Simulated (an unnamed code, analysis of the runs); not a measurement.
# Scatterers in a linear Pt chain, part 5 of 5

Wanted: T(E), conductance and thermopower of the chain with each of a few defects.

unnamed code; DFT PBE, plane waves, PAW; relaxation of a chain's period (the session's first sound run).

So far, transmission at the energy nearest the Fermi level, one spin: step 5 (transmission, 13 atoms) 2.12; step 8 (transmission, 13 atoms (run 2)) 2.29.

## 10. Relaxing the junction, 15 atoms

This step: DFT PBE, plane waves, PAW; relaxation of a junction in a chain, ends held (unnamed code).

System of this step: linear Pt chain, HH set into the chain. The cell holds 15 atoms: 13 Pt and 2 H. Cell: a = 7.500 Å, b = 7.500 Å, c = 32.063 Å, α = 90.0°, β = 90.0°, γ = 90.0°. Regions: held atoms, 7 atoms (7 Pt); free atoms, 8 atoms (6 Pt and 2 H). Vacuum lies along a and b. The structure's axis is c.

8 atoms at the defect are free to relax, while 7 stay where the perfect chain has them, so that the ends still repeat as a lead.

Contents of input.yaml:

```yaml
crystal:
  lattice:
    - [7.5, 0.0, 0.0]
    - [0.0, 7.5, 0.0]
    - [0.0, 0.0, 32.0631103835]
  atoms:
    - { symbol: Pt, position: [0.5, 0.5, 0.0] }
    - { symbol: Pt, position: [0.5, 0.5, 0.073340239] }
    - { symbol: Pt, position: [0.5, 0.5, 0.146680478] }
    - { symbol: Pt, position: [0.5, 0.5, 0.220020717] }
    - { symbol: Pt, position: [0.5, 0.5, 0.293360957] }
    - { symbol: Pt, position: [0.5, 0.5, 0.366701196] }
    - { symbol: Pt, position: [0.5, 0.5, 0.440041435] }
    - { symbol: Pt, position: [0.5, 0.5, 0.559958565] }
    - { symbol: Pt, position: [0.5, 0.5, 0.633298804] }
    - { symbol: Pt, position: [0.5, 0.5, 0.706639043] }
    - { symbol: Pt, position: [0.5, 0.5, 0.779979283] }
    - { symbol: Pt, position: [0.5, 0.5, 0.853319522] }
    - { symbol: Pt, position: [0.5, 0.5, 0.926659761] }
    - { symbol: H, position: [0.5, 0.5, 0.489521974] }
    - { symbol: H, position: [0.5, 0.5, 0.516032191] }
kpoints:
  mp_grid: { grid: [1, 1, 2] }
scf:
  occupations: { method: fermi_dirac, width: 0.05 }
hamiltonian:
  xc: pbe
relax:
  constraints: [{ sites: [0, 1, 2, 3, 10, 11, 12] }]
  f_tol: 0.03
  max_steps: 40
```

Started as:

```bash
$ dft run input.yaml --threads 4 --pin off --max-ram 8192MiB --backend cpu --events-out ev --progress --plain --runs-dir out
```

Numbers of over 12 decimals in the logs are rounded to 6 here.

Log:

```text
[...]
Crystal: 15 atoms, lattice volume = 1803.550 Å³
Basis set: ecut = 420 eV, 35395 PW (Γ), exchange–correlation on 108×108×432 points (8 copies of the dense FFT grid, shifted against one another)
Bands: 142, of which v1, the nominal top of the filled ones, is band 118 counted from 1 (117 counted from 0)
Symmetry: 8 space group operations
[...]
k-points: 2
[...]
SCF iter   1: F=—  HF=-162794.773938 eV  |F-HF|=—  |Δ(HF+E_count)|=         —  Δρ=7.72e-3  dr2=4.25e0  ethr=1.77e-3  ⟨swp⟩=7.0  Hψ=999  notcnv=0  defer=8
[...]
SCF iter  10: F=-162794.748841 eV  HF=-162794.748851 eV  |F-HF|=9.86e-6  |Δ(HF+E_count)|=   1.46e-6  Δρ=1.60e-5  dr2=1.20e-5  ethr=9.53e-9  ⟨swp⟩=4.0  Hψ=852  notcnv=0
SCF 1 converged in 10 iterations: F = -162794.748841 eV  dr2 = 1.20e-5
[...]
relax step   1: F+E_penalty+E_count = -162794.74884066 eV  Δ(F+E_penalty+E_count) = +0.000e0 eV  max|allowed force component| = 4.903e0 eV/Å  Δτ_max = 0.0000 Å  (10 SCF iters, dr2 threshold 2.25e-5 eV, accepted)
[...]
SCF iter   9: F=-162795.380202 eV  HF=-162795.380277 eV  |F-HF|=7.50e-5  |Δ(HF+E_count)|=   1.33e-5  Δρ=4.77e-5  dr2=9.13e-5  ethr=4.24e-8  ⟨swp⟩=3.0  Hψ=912  notcnv=0
SCF 2 converged in 9 iterations: F = -162795.380202 eV  dr2 = 9.13e-5
[...]
relax step   2: F+E_penalty+E_count = -162795.38020234 eV  Δ(F+E_penalty+E_count) = -6.314e-1 eV  max|allowed force component| = 1.899e0 eV/Å  Δτ_max = 0.1589 Å  (9 SCF iters, dr2 threshold 1.00e-4 eV, accepted)
SCF iter   1: F=—  HF=-162795.495385 eV  |F-HF|=—  |Δ(HF+E_count)|=         —  Δρ=3.21e-3  dr2=9.08e-1  ethr=4.81e-4  ⟨swp⟩=4.0  Hψ=555  notcnv=0  defer=15
[...]
SCF iter   8: F=-162795.467138 eV  HF=-162795.467175 eV  |F-HF|=3.63e-5  |Δ(HF+E_count)|=   1.04e-5  Δρ=2.93e-5  dr2=4.60e-5  ethr=4.24e-8  ⟨swp⟩=3.0  Hψ=793  notcnv=0
SCF 3 converged in 8 iterations: F = -162795.467138 eV  dr2 = 4.60e-5
relax step   3: F+E_penalty+E_count = -162795.46713823 eV  Δ(F+E_penalty+E_count) = -8.694e-2 eV  max|allowed force component| = 5.633e-1 eV/Å  Δτ_max = 0.0375 Å  (8 SCF iters, dr2 threshold 1.00e-4 eV, accepted)
[...]
relax step   4: F+E_penalty+E_count = -162795.47701597 eV  Δ(F+E_penalty+E_count) = -9.878e-3 eV  max|allowed force component| = 1.192e-1 eV/Å  Δτ_max = 0.0260 Å  (8 SCF iters, dr2 threshold 2.79e-5 eV, accepted)
SCF iter   1: F=—  HF=-162795.478865 eV  |F-HF|=—  |Δ(HF+E_count)|=         —  Δρ=1.58e-4  dr2=3.91e-4  ethr=1.52e-5  ⟨swp⟩=2.0  Hψ=425  notcnv=0  defer=15
[...]
SCF iter   8: F=-162795.477497 eV  HF=-162795.477497 eV  |F-HF|=2.03e-8  |Δ(HF+E_count)|=   8.55e-8  Δρ=1.11e-6  dr2=4.80e-8  ethr=4.24e-11  ⟨swp⟩=4.0  Hψ=866  notcnv=0
SCF 5 converged in 8 iterations: F = -162795.477497 eV  dr2 = 4.80e-8
[...]
relax step   5: F+E_penalty+E_count = -162795.47749742 eV  Δ(F+E_penalty+E_count) = -4.815e-4 eV  max|allowed force component| = 1.436e-3 eV/Å  Δτ_max = 0.0042 Å  (8 SCF iters, accepted)
SCF converged after 8 iterations
Free energy (F): -162795.477497 eV
[...]
Internal energy: -162795.258385 eV  (E = F + TS)
E sigma→0 (E₀):  -162795.367941 eV
Entropy (-TS):   -0.219113 eV (-14.608 meV/atom)
Fermi energy:    -2.837845 eV
[...]
--- Forces (eV/Å), atoms counted from 1 ---
  atom   1  Pt    -0.00000000     0.00000000     0.00001347
  atom   2  Pt     0.00000000     0.00000000    -0.24512520
  atom   3  Pt     0.00000000     0.00000000     0.03514566
  atom   4  Pt    -0.00000000     0.00000000    -0.70784174
  atom   5  Pt     0.00000000     0.00000000    -0.00088455
  atom   6  Pt     0.00000000     0.00000000    -0.00143564
  atom   7  Pt    -0.00000000     0.00000000     0.00120417
  atom   8  Pt     0.00000000     0.00000000     0.00069166
  atom   9  Pt     0.00000000     0.00000000    -0.00010965
  atom  10  Pt    -0.00000000     0.00000000    -0.00048484
  atom  11  Pt    -0.00000000     0.00000000     0.70825402
  atom  12  Pt    -0.00000000     0.00000000    -0.03520803
  atom  13  Pt     0.00000000     0.00000000     0.24510451
  atom  14  H      0.00000000     0.00000000     0.00100090
  atom  15  H     -0.00000000     0.00000000    -0.00032382
  max |Σ_I F_I| component: 9.34e-7 eV/Å
--- Relaxed structure (5 steps of the walk, 5 accepted, 0 SCFs on fresh bases) ---
  F+E_penalty+E_count = -162795.47749742 eV   max|allowed force component| = 1.436e-3 eV/Å
  atoms:
    - { symbol: Pt, position: [0.5, 0.5, 0.0] }
    - { symbol: Pt, position: [0.5, 0.5, 0.073340239] }
    - { symbol: Pt, position: [0.5, 0.5, 0.146680478] }
    - { symbol: Pt, position: [0.5, 0.5, 0.220021] }
    - { symbol: Pt, position: [0.5, 0.5, 0.291265] }
    - { symbol: Pt, position: [0.5, 0.5, 0.362314] }
    - { symbol: Pt, position: [0.5, 0.5, 0.434630] }
    - { symbol: Pt, position: [0.5, 0.5, 0.565365] }
    - { symbol: Pt, position: [0.5, 0.5, 0.637685] }
    - { symbol: Pt, position: [0.5, 0.5, 0.708736] }
    - { symbol: Pt, position: [0.5, 0.5, 0.779979283] }
    - { symbol: Pt, position: [0.5, 0.5, 0.853320] }
    - { symbol: Pt, position: [0.5, 0.5, 0.926659761] }
    - { symbol: H, position: [0.5, 0.5, 0.486609] }
    - { symbol: H, position: [0.5, 0.5, 0.513385] }
```

The job ended after 37 s (4 threads of Arm Neoverse V1, shared host; peak memory 2.4 GiB).

Step by step:

```csv
step,energy less that of the first step (eV),largest force component (eV/Å)
1,0.0000,4.9026
2,-0.6314,1.8993
3,-0.7183,0.5633
4,-0.7282,0.1192
5,-0.7287,0.0014
```

Forces are held to the 8 operations that the run works with; a distortion that breaks them can't arise in this run.

The atoms that moved most (Å):

| atom | dx | dy | dz | length |
| --- | --- | --- | --- | --- |
| Pt7 | 0.000 | 0.000 | -0.174 | 0.174 |
| Pt8 | 0.000 | 0.000 | 0.173 | 0.173 |
| Pt6 | 0.000 | 0.000 | -0.141 | 0.141 |
| Pt9 | 0.000 | 0.000 | 0.141 | 0.141 |
| H14 | 0.000 | 0.000 | -0.093 | 0.093 |
| H15 | 0.000 | 0.000 | -0.085 | 0.085 |
| Pt10 | 0.000 | 0.000 | 0.067 | 0.067 |
| Pt5 | 0.000 | 0.000 | -0.067 | 0.067 |

This step gave:

```yaml
energy_at_zero_smearing: -162795.3679 eV
```

The largest force component on a free atom ends at 0.001 eV/Å, under the limit of 0.03. The first H ends nearest to Pt at 1.67 Å.

## 11. Transmission, 15 atoms

This step: DFT PBE, plane waves, PAW; transmission of a junction in a chain (unnamed code).

The transmission is computed for this geometry in the same way.

Contents of input.yaml:

```yaml
crystal:
  lattice:
    - [7.5, 0.0, 0.0]
    - [0.0, 7.5, 0.0]
    - [0.0, 0.0, 32.0631103835]
  atoms:
    - { symbol: Pt, position: [0.5, 0.5, 0.0] }
    - { symbol: Pt, position: [0.5, 0.5, 0.073340239] }
    - { symbol: Pt, position: [0.5, 0.5, 0.146680478] }
    - { symbol: Pt, position: [0.5, 0.5, 0.220020717] }
    - { symbol: Pt, position: [0.5, 0.5, 0.2912645322] }
    - { symbol: Pt, position: [0.5, 0.5, 0.3623137114] }
    - { symbol: Pt, position: [0.5, 0.5, 0.4346300748] }
    - { symbol: Pt, position: [0.5, 0.5, 0.5653649555] }
    - { symbol: Pt, position: [0.5, 0.5, 0.6376853593] }
    - { symbol: Pt, position: [0.5, 0.5, 0.708736053] }
    - { symbol: Pt, position: [0.5, 0.5, 0.779979283] }
    - { symbol: Pt, position: [0.5, 0.5, 0.853319522] }
    - { symbol: Pt, position: [0.5, 0.5, 0.926659761] }
    - { symbol: H, position: [0.5, 0.5, 0.4866089885] }
    - { symbol: H, position: [0.5, 0.5, 0.5133846046] }
kpoints:
  mp_grid: { grid: [1, 1, 4] }
scf:
  occupations: { method: fermi_dirac, width: 0.05 }
hamiltonian:
  xc: pbe
output:
  transmission:
    e_range: [-2, 2]
    de: 0.035
    kmesh: [1, 1]
    reduced_basis: true
    leads: [[12, 0]]
  dos: { projected: true, e_range: [-4, 3] }
  write_potential: true
  write_density: true
  volumetric_format: npy
```

Log:

```text
Warning: the atoms were moved onto the symmetric positions of the space group found under crystal.symmetry.tolerance 1.0e-5 (fractional; no operation is sought that the atoms, as they stand in a round, miss by more than twice it, and no atom is moved by as much as it), and the run uses the moved positions. Before a round's move an operation carried an atom to 1.55e-4 Å from where it should land, the largest such dist [...]
[...]
Crystal: 15 atoms, lattice volume = 1803.550 Å³
Basis set: ecut = 420 eV, 35395 PW (Γ)
Bands: 142, of which v1, the nominal top of the filled ones, is band 118 counted from 1 (117 counted from 0)
Symmetry: 16 space group operations
[...]
k-points: 3 of 4
[...]
SCF iter   1: F=—  HF=-162795.429303 eV  |F-HF|=—  |Δ(HF+E_count)|=         —  Δρ=6.91e-3  dr2=1.97e0  ethr=1.77e-3  ⟨swp⟩=6.7  Hψ=1559  notcnv=0  defer=12
[...]
SCF iter  13: F=-162795.466603 eV  HF=-162795.466603 eV  |F-HF|=3.31e-8  |Δ(HF+E_count)|=   3.11e-8  Δρ=1.28e-6  dr2=5.23e-8  ethr=4.24e-11  ⟨swp⟩=12.7  Hψ=1403  notcnv=0
SCF 1 converged in 13 iterations: F = -162795.466603 eV  dr2 = 5.23e-8
[...]
transmission: 40 of 240 steps passed
transmission: 80 of 240 steps passed
[...]
transmission: 240 of 240 steps passed
[...]
SCF converged after 13 iterations
Free energy (F): -162795.466603 eV
[...]
Internal energy: -162795.239873 eV  (E = F + TS)
E sigma→0 (E₀):  -162795.353238 eV
Entropy (-TS):   -0.226730 eV (-15.115 meV/atom)
Fermi energy:    -2.833732 eV
[...]
--- Band table (eV) ---
  k-point 0: bands = [... 114 lower, -3.3117, -3.2459, -2.9570, -2.8536, -2.7833, -2.7833, -2.6619, -2.5422, ... 20 higher]
  k-point 1: bands = [... 114 lower, -3.3085, -3.1711, -2.9521, -2.8126, -2.8126, -2.7679, -2.6722, -2.5405, ... 20 higher]
  k-point 2: bands = [... 114 lower, -3.3069, -3.1640, -2.9216, -2.8418, -2.8418, -2.6898, -2.5986, -2.5587, ... 20 higher]
--- Transmission ---
  basis      : 497 plane waves across, 40 finite elements along
  points     : 1, standing for a mesh of 1 x 1
[...]
filled         : 10.4 meV under the level at which it is neutral
    channels       : 4.000000e0 a spin
[...]
junction   : crystal 0 to crystal 0, 0.48 to 30.19 Å
    transmission   : 1.011654e0 a spin
[...]
conductance    : 1.3922e14 S/m² at 300 K (1.3922e14 on every other energy)
[...]
resistance     : 5.3678e-3 Ω µm² beyond half of each lead's own
```

Elapsed: 51 s, on 4 threads; peak memory 3.3 GiB; 3.1 min of CPU time.

This step gave:

* energy at zero smearing: -162795.3532 eV
* transmission at the energy nearest the Fermi level, one spin: 1.012
* step of the lead's Hamiltonian: 29.5 meV
* conductance of the junction: 1.011 G₀

Transmission, one spin against energy, zero at the Fermi level:

energy (eV), transmission, one spin and a bar from the least value:
```
   -2.000       0.91 ########
   -1.790       0.91 ########
   -1.615       0.94 #########
   -1.405       0.98 ###########
   -1.195       1.01 #############
   -0.985       1.01 #############
   -0.810       1.00 ############
   -0.600       1.00 ############
   -0.495       1.34 ##############################
   -0.390       1.01 #############
   -0.215       1.02 #############
   -0.005       1.01 #############
    0.205       0.93 #########
    0.415       0.76 
    0.590       0.85 #####
    0.800       0.90 #######
    1.010       0.89 #######
    1.185       0.91 ########
    1.395       0.93 #########
    1.605       0.95 ##########
    1.815       0.96 ##########
```

Open channels of the lead, one spin against energy, zero at the Fermi level:

energy (eV), open channels of the lead, one spin and a bar from the least value:
```
   -2.000       3.00 ############
   -1.895       3.00 ############
   -1.790       3.00 ############
   -1.685       4.00 ##################
   -1.615       4.00 ##################
   -1.510       6.00 ##############################
   -1.405       6.00 ##############################
   -1.300       6.00 ##############################
   -1.195       6.00 ##############################
   -1.090       6.00 ##############################
   -0.985       6.00 ##############################
   -0.915       6.00 ##############################
   -0.810       6.00 ##############################
   -0.705       6.00 ##############################
   -0.600       6.00 ##############################
   -0.495       6.00 ##############################
   -0.390       4.00 ##################
   -0.285       4.00 ##################
   -0.215       4.00 ##################
   -0.110       4.00 ##################
   -0.005       4.00 ##################
    0.100       4.00 ##################
    0.205       4.00 ##################
    0.310       4.00 ##################
    0.415       3.00 ############
    0.485       3.00 ############
    0.590       3.00 ############
    0.695       3.00 ############
    0.800       3.00 ############
    0.905       1.00 
    1.010       1.00 
    1.115       1.00 
    1.185       1.00 
    1.290       1.00 
    1.395       1.00 
    1.500       1.00 
    1.605       1.00 
    1.710       1.00 
    1.815       1.00 
    1.885       1.00
```

Projected DOS an atom over height of the atomic layer and energy from the Fermi level. Layers: Pt Pt Pt Pt Pt Pt H H Pt Pt Pt Pt Pt Pt Pt (hydrogen named only where alone); broadened by a Gaussian of 0.15 eV, since few k-points sample the long cell.

Ten even steps from '0' (0.0 states/eV) to '9' (7.7 states/eV), each cell a mean:
```
000000000000000
000000000000000
111000000001111
111111001111111
111211001121111
211222002221122
111123003211112
342139009312433
574239009324755
445424004245444
445344004435446
655262002625565
645652002565464
224841001484221
021311001131201
010101001010101
100001001000010
101011001101010
001011001101001
111010000101111
221010000101220
310010000100134
```
Columns: height of the atomic layer (Å) from 2.35 to 32.1 (not evenly spaced); rows upwards: energy from the Fermi level (eV) from -3.98 to 1.47.

The conductance is 1.01 G₀, with 4 channels a spin open in the lead. The lead's Hamiltonian steps by 29.5 meV, which the program calls too much for a lead.

## 12. Conductance and thermopower from T(E), 15 atoms

This step: Landauer integrals over the computed T(E), interpolated linearly between its energies (analysis of the runs above).

This step gave:

```yaml
conductance_at_300_k_interpolated_from_t_e: 1.011 G₀
thermopower_at_300_k: 0.5530 μV/K
lorenz_number_over_l0: 0.9955
```

T(E) held rigid; rough near sharp steps of T(E). The conductance at 300 K by shift of the leads' level:

```csv
shift of the leads' level (eV),conductance at 300 K (G₀)
-1.65,0.937
-1.55,0.955
-1.45,0.973
-1.40,0.982
-1.30,0.997
-1.20,1.01
-1.10,1.01
-1.05,1.01
-0.95,1.01
-0.85,1.000
-0.75,0.995
-0.65,0.995
-0.60,1.00
-0.50,1.11
-0.40,1.02
-0.30,1.02
-0.20,1.02
-0.15,1.02
-0.05,1.01
0.05,1.01
0.15,0.970
0.20,0.925
0.30,0.792
0.40,0.755
0.50,0.812
0.60,0.857
0.65,0.872
0.75,0.891
0.85,0.886
0.95,0.881
1.05,0.895
1.10,0.902
1.20,0.914
1.30,0.924
1.40,0.932
1.45,0.936
1.55,0.943
1.65,0.949
```

T(E) held rigid; rough near sharp steps of T(E). Thermopower at 300 K against shift of the leads' level:

shift of the leads' level (eV), thermopower at 300 K (μV/K) and a bar from the least value:
```
    -1.65       -1.5 #######
    -1.55       -1.4 #######
    -1.40       -1.3 #######
    -1.30       -1.0 ########
    -1.20       -0.5 ########
    -1.10       -0.1 #########
    -0.95        0.5 ###########
    -0.85        0.5 ###########
    -0.75        0.2 ##########
    -0.65       -0.8 ########
    -0.50       -1.8 ######
    -0.40        3.1 ################
    -0.30       -0.1 #########
    -0.15        0.2 ##########
    -0.05        0.3 ##########
     0.05        1.2 ############
     0.15        5.2 ####################
     0.30       10.1 ##############################
     0.40       -3.3 ###
     0.50       -4.7 
     0.65       -2.3 #####
     0.75       -0.6 ########
     0.85        1.0 ############
     0.95       -0.7 ########
     1.10       -1.1 #######
     1.20       -0.9 ########
     1.30       -0.7 ########
     1.40       -0.6 ########
     1.55       -0.5 #########
     1.65       -0.4 #########
```

The two levels move by half the bias each and T(E) is held rigid. The current from the zero-bias T(E) by bias:

```
bias (V)  current from the zero-bias T(E) (μA)
   0.000                                     0
   0.100                                  7.83
   0.200                                  15.6
   0.300                                  23.4
   0.400                                  31.0
   0.500                                  38.4
   0.600                                  45.5
   0.700                                  52.5
   0.800                                  59.3
   0.900                                  66.3
   1.000                                  73.6
   1.100                                  81.0
   1.200                                  88.3
   1.300                                  95.5
   1.400                                   103
   1.500                                   110
   1.600                                   117
   1.700                                   125
   1.800                                   132
   1.900                                   139
   2.000                                   147
```

The thermopower is 0.553 μV/K. The Lorenz ratio is 1.00, where the Wiedemann-Franz law gives 1. Moving the level by up to 0.1 eV either way gives 0.25 to 2.6 μV/K.

## 13. Summary of results

| Quantity | Value |
| --- | --- |
| conductance of the perfect wire | 4.00 G₀ |
| conductance, one Pt replaced by C | 2.13 G₀ |
| thermopower, one Pt replaced by C | -0.360 μV/K |
| conductance, two Pt replaced by Cu, 2 periods apart | 2.25 G₀ |
| thermopower, two Pt replaced by Cu, 2 periods apart | 11.5 μV/K |
| conductance, HH set into the chain | 1.01 G₀ |
| thermopower, HH set into the chain | 0.553 μV/K |

In words: The lowest conductance comes with HH set into the chain (1.01 G₀) and the highest with two Pt replaced by Cu, 2 periods apart (2.25 G₀). With one Pt replaced by C, 53 % of the conductance of that run's own lead (4.00 G₀) is left. With two Pt replaced by Cu, 2 periods apart, 56 % of the conductance of that run's own lead (4.00 G₀) is left. With HH set into the chain, 25 % of the conductance of that run's own lead (4.00 G₀) is left. Transport is coherent and elastic here: the atoms are frozen, so scattering by vibrations plays no part. The free region is short: held atoms still bear up to 1.0 eV/Å after a relaxation, and in that cell it isn't centred on the defect. Spin-orbit coupling is left out, which matters for the bands of heavy atoms. In 3 runs the program finds the step of the lead's Hamiltonian too large, so longer leads may change the transmission. One term of the program's error estimate for a conductance, of a junction or of the perfect wire, reaches 17 % in this session. A junction with open d shells ran without spin, and none was tried there; atoms at the junction may want a moment. The lead's cell of one atom keeps the chain straight and evenly spaced; a zigzag or dimerised form may lie lower.

[Logs are printed without paths, hosts, clocks, repeated set-up lines and the standing remarks that a program may print on its own settings, such as how far it seeks lower states.]

[Hosts, paths, dates, database ids (printed as entryN), source tags and the programs' standing remarks are cut or masked in the printed files.]
